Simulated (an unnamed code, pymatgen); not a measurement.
**An unknown phase: cell and symmetry from its lines**

Radiation: neutrons of λ = 1.594 Å. One phase. It contains Mo, Cu and N.

Calculated pattern (pymatgen): kinematic powder neutron diffraction, constant wavelength, bound coherent scattering lengths of natural elements, Lorentz factor 1/(sin² θ cos θ), nuclear scattering alone, no thermal factor. Listed are lines of intensity 0.1 or more between 0° and 85°.

2θ in degrees (relative intensity): 16.819 (0.6), 34.015 (0.7), 35.891 (28), 36.923 (0.1), 37.123 (3.1), 38.127 (15), 39.883 (2.9), 41.013 (5.3), 44.448 (11), 45.486 (0.5), 50.281 (3.3), 51.228 (100), 52.048 (2.1), 57.127 (12), 64.841 (8.3), 65.316 (3.3), 65.648 (1.5), 65.989 (18), 67.715 (21), 67.986 (15), 71.255 (0.8), 71.606 (16), 73.375 (0.5), 74.139 (2.7), 75.729 (13), 76.081 (1.1), 76.711 (5.8), 77.988 (0.4), 78.593 (5.6), 79.085 (16), 81.358 (4.4), 81.571 (1.9), 81.703 (2.3), 82.779 (12), 83.518 (0.4), 84.658 (8.7)

**Task.** Index the lines, give the cell and say what the absences tell of the space group.

A cell with orthorhombic axes accounts for every line: 1/d² = h²/a² + k²/b² + l²/c². Least squares over the listed lines gives 1/a² = 0.122161, 1/b² = 0.037362 and 1/c² = 0.008418 Å⁻².

| 2θ (°) | 1/d² obs | hkl | 1/d² calc |
| --- | --- | --- | --- |
| 16.819 | 0.03367 | 002 | 0.03367 |
| 34.015 | 0.13469 | 004 | 0.13469 |
| 35.891 | 0.14945 | 020 | 0.14945 |
| 36.923 | 0.15787 | 021 | 0.15787 |
| 37.123 | 0.15952 | 110 | 0.15952 |
| 38.127 | 0.16794 | 111 | 0.16794 |
| 39.883 | 0.18312 | 022 | 0.18312 |
| 41.013 | 0.19320 | 112 | 0.19320 |
| 44.448 | 0.22521 | 023 | 0.22521 |
| 45.486 | 0.23529 | 113 | 0.23529 |
| 50.281 | 0.28414 | 024 | 0.28414 |
| 51.228 | 0.29422 | 114 | 0.29421 |
| 52.048 | 0.30305 | 006 | 0.30305 |
| 57.127 | 0.35990 | 025 | 0.35990 |
| 64.841 | 0.45250 | 026 | 0.45250 |
| 65.316 | 0.45842 | 130 | 0.45842 |
| 65.648 | 0.46257 | 116 | 0.46257 |
| 65.989 | 0.46684 | 131 | 0.46684 |
| 67.715 | 0.48865 | 200 | 0.48864 |
| 67.986 | 0.49210 | 132 | 0.49209 |
| 71.255 | 0.53419 | 133 | 0.53418 |
| 71.606 | 0.53876 | 008 | 0.53876 |
| 73.375 | 0.56194 | 027 | 0.56193 |
| 74.139 | 0.57201 | 117 | 0.57201 |
| 75.729 | 0.59311 | 134 | 0.59311 |
| 76.081 | 0.59780 | 040 | 0.59779 |
| 76.711 | 0.60621 | 041 | 0.60621 |
| 77.988 | 0.62333 | 204 | 0.62333 |
| 78.593 | 0.63146 | 042 | 0.63147 |
| 79.085 | 0.63810 | 220 | 0.63809 |
| 81.358 | 0.66887 | 135 | 0.66887 |
| 81.571 | 0.67176 | 222 | 0.67177 |
| 81.703 | 0.67355 | 043 | 0.67356 |
| 82.779 | 0.68820 | 028 | 0.68821 |
| 83.518 | 0.69828 | 118 | 0.69828 |
| 84.658 | 0.71386 | 223 | 0.71386 |

Cell: a = 2.8611 Å, b = 5.1735 Å, c = 10.8992 Å; volume 161.3 Å³. The axes may be named in another order, which changes the symbols below.

All indices obey h+k=2n, so the lattice is C-centred (C). Further conditions: h0l: l=2n (conditions on zones mark glide planes, those on rows screw axes). Absences alone leave Cmc2_1, C2cm and Cmcm; intensities must choose among them.

The lines alone don't give the cell's content. In the model, 4 formula units of CuMoN2 fill the cell, 10.1 Å³ a site, density 7.72 g/cm³.

Structure used (CuMoN₂, Cmcm (no. 63)):

| site | atom | x | y | z |
| --- | --- | --- | --- | --- |
| 4c | Mo | 0 | 0.1277 | 1/4 |
| 4a | Cu | 0 | 0 | 0 |
| 8f | N | 0 | 0.4533 | 0.3636 |

A made-up structure: cell and coordinates come from a PBE relaxation of a made-up starting structure.

Wall times of the underlying runs (CuMoN2), all on 4 threads of Arm Neoverse V1, shared host:

| program | run | level | atoms | k-mesh | cutoff | wall time |
| --- | --- | --- | --- | --- | --- | --- |
| pymatgen | neutron powder pattern | – | – | – | – | 1.6 s |
| unnamed code | cell relaxation | PBE, spin-polarised | 8 | 10×10×3 | 420 eV | 96 s |

[A formula made up here can match a known compound.]
